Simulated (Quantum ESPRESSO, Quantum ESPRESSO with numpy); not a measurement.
Records of electronic-structure calculations.

## Band extrema and thermoelectric coefficients of NaBeBr3 (invented, perovskite type)

It takes space group Pm-3m (No. 221, cubic). Conventional cell: a = 4.956 Å, b = 4.956 Å, c = 4.956 Å, α = 90.00°, β = 90.00°, γ = 90.00°. Na has 12 Br at 3.50 Å nearest. Be has 6 Br at 2.48 Å nearest. Nearest to Br lie 2 Be at 2.48 Å and 4 Na at 3.50 Å. Farther neighbours and most contacts between anions are not listed.

```
Na Be Br
1.0
     4.95574    0.00000    0.00000
     0.00000    4.95574    0.00000
     0.00000    0.00000    4.95574
Na Be Br
1 1 3
Direct
  0.00000 0.00000 0.00000
  0.50000 0.50000 0.50000
  0.50000 0.50000 0.00000
  0.50000 0.00000 0.50000
  0.00000 0.50000 0.50000
```

```yaml
method: DFT PBE, scalar-relativistic, plane waves, GBRV ultrasoft pseudopotentials
program: Quantum ESPRESSO 7.5 and Quantum ESPRESSO with numpy post-processing
settings_of_one_run: cutoff 45 Ry, 6×6×6 k-mesh, fixed occupations, SCF threshold 1.00e-11 Ry
cost: 6 runs, 1.8 min in all on 4 MPI ranks of Intel Xeon 6975P-C (Granite Rapids), shared host (the runs of this entry)
notes: The structure was built from a prototype and need not be the compound’s stable phase. The valence top is 3-fold degenerate, so holes have several branches whose masses depend on direction. Spin–orbit coupling, left out here, would split a branch off, which lowers the hole density of states and the p-type Seebeck coefficient. Semilocal functionals usually give gaps that are too small, and light masses that are too light along with them. Spin–orbit coupling is left out, which can shift and split bands of the heavier elements. The structure was built on a prototype and is not known to exist; its stability against other structures was not tested. A zone-centre mode is imaginary: this structure is unstable and would distort.
gap: 0.978 eV, indirect
valence_band_maximum: R
conduction_band_minimum: Γ
electron_masses_m: 0.291, 0.291, 0.291
hole_masses_along_100_from_the_top_branch_down_m: 29, 0.536, 0.536
hole_masses_along_111_from_the_top_branch_down_m: 1.37, 0.659, 0.659
seebeck_coefficient_at_300_k_n_type_1e19_cm_minus3_x_y_z: -154, -154, -154 µV/K
seebeck_coefficient_at_300_k_p_type_1e19_cm_minus3_x_y_z: 486, 486, 486 µV/K
```

NaBeBr3 (invented, perovskite type) has an indirect gap of 0.98 eV at this level, from R to Γ, with conductivity masses of 0.29 mₑ (from the curvature) for electrons and 1.1 mₑ (thermal average) for holes. The conduction valley is nearly isotropic.

[Launcher and loader lines and one remark on files are left out of these logs.]

[Logs are printed without paths, hosts, clocks, repeated set-up lines and the standing remarks that a program may print on its own settings, such as how far it seeks lower states.]

[Hosts, paths, dates, database ids (printed as entryN), source tags and the programs' standing remarks are cut or masked in the printed files.]
